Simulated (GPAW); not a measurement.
Computed results, one entry a study.

STM contrast on B/W(100). The cell holds 6 atoms: 5 W and 1 B. Cell: a = 3.160 Å, b = 3.160 Å, c = 26.206 Å, α = 90.0°, β = 90.0°, γ = 90.0°. Vacuum lies along c. The calculation used GPAW, PAW setups; slab in vacuum (and 1 further level or step) in GPAW 26.7.0, with mode pw, cutoff 500 eV, PBE, k mesh (10, 10), fermi-dirac smearing, smearing width 0.1 eV, nbands 200, dipole on, probe 6.8 Å, height 3 Å, STM (-2, -1, 1.5) V in one of its runs. The work function, upper and lower face is 5.105 and 4.260 eV, the dipole along the normal is -0.0464 e Å and the corrugation at -2 V is 0.254 Å. The corrugation at -1 V is 0.310 Å and the corrugation at 1.5 V is 0.851 Å. It took 3 runs, 1.8 h in all on 1 thread of Intel Xeon Platinum 8488C (Sapphire Rapids), shared host (the runs of this entry). The corrugation at constant current is largest at 1.5 V, where the tip height varies by 0.85 Å over the cell. Negative sample bias images filled states, positive bias empty ones. The two faces differ by 0.84 eV, the step that the slab's dipole makes (e p/(ε0 A) gives 0.84 eV), so the dipole layer is needed. The images are of Tersoff-Hamann type: an s-wave tip, no tip-sample forces, heights closer than in a microscope. The in-plane lattice was kept as typed, which isn't the functional's own and leaves some strain; spin-orbit coupling and temperature are left out.

[Hosts, paths, dates, database ids (printed as entryN), source tags and the programs' standing remarks are cut or masked in the printed files.]
